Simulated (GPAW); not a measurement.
## 1T-NiSSe monolayer: dipole along the normal against field, fitted and tested on a withheld row

System: 1T-NiSSe monolayer, 1 Se, 1 Ni and 1 S in the cell. Cell as run: a = 3.447, b = 3.447, c = 16.422 Å, angles 90.0, 90.0, 120.0°, 3 atoms. From the study “1T-NiSSe monolayer in an electric field”.

Method: GPAW, PAW setups; layer in a repeated cell with vacuum, relaxation of atoms and in-plane cell; induced dipole against applied field (GPAW 26.7.0). Settings shared by all rows: cutoff 400 eV. The relaxation of atoms and cell ran in a fully periodic cell without the dipole layer, so the atoms of this polar layer felt a small spurious field. The runs had no spin polarisation, so a magnetic state, which thin layers of d-metal atoms can have, wasn't tested. The layer's cell and atoms come from the relaxation; spin-orbit coupling and temperature are left out.

Computed values, one withheld:

| field (V/Å) | dipole along the normal (e·Å) |
| --- | --- |
| -0.2 | -0.0949 |
| -0.1 | -0.0683 |
| -0.05 | -0.0550 |
| 0 | -0.0416 |
| 0.05 | -0.0283 |
| 0.1 | -0.0149 |
| 0.2 | 0.0118 |
| 0.3 | ? |

**Question.** Choose a law, fit it, and give the withheld dipole along the normal (field = 0.3 V/Å).

**Law.** In a weak field the induced dipole is proportional to the field, so the points should lie on a straight line whose intercept is the permanent dipole. In symbols, p = c0 + c1 F, with dipole along the normal in e·Å.

**Fit.** Least squares on 7 rows: the means are -3.9651e-18 for F and -0.0416 for the value; the sums about the means are Sxx = 0.105 and Sxy = 0.028015. So c1 = Sxy/Sxx = 0.26681 and c0 = -0.0416 − c1 × (-3.9651e-18) = -0.0416.

| field (V/Å) | computed | fit | computed − fit |
| --- | --- | --- | --- |
| -0.2 | -0.0949 | -0.09496 | 0.00006 |
| -0.1 | -0.0683 | -0.06828 | -0.00002 |
| -0.05 | -0.0550 | -0.05494 | -0.00006 |
| 0 | -0.0416 | -0.04160 | 0.00000 |
| 0.05 | -0.0283 | -0.02826 | -0.00004 |
| 0.1 | -0.0149 | -0.01492 | 0.00002 |
| 0.2 | 0.0118 | 0.01176 | 0.00004 |

The slope, 0.267 e Å²/V, is the response of the cell; times 14.40 eV Å it is a polarisability volume α of 3.84 Å³. Over the cell's area of 10.29 Å², 4πα/A = 4.69 Å, which in a slab model is d (1 − 1/ε).

**Prediction.** At field = 0.3 V/Å the law predicts 0.03844 e·Å. The computed value is 0.0386 e·Å, 0.00016 above the prediction (0.4 % of it). The row lies beyond the fitted rows, so this is an extrapolation. The miss is 3.9 times the rms residual of the fit, 0.00004.

Measured cost of this study's runs, whether or not they are used above (GPAW, whole script, PBE, NiSeS, 3 atoms, k-mesh 9×9, cutoff 400 eV): 8 runs, 14 to 54 s each, on 1 thread of Arm Neoverse V2, shared host.

[Hosts, paths, dates, database ids (printed as entryN), source tags and the programs' standing remarks are cut or masked in the printed files.]
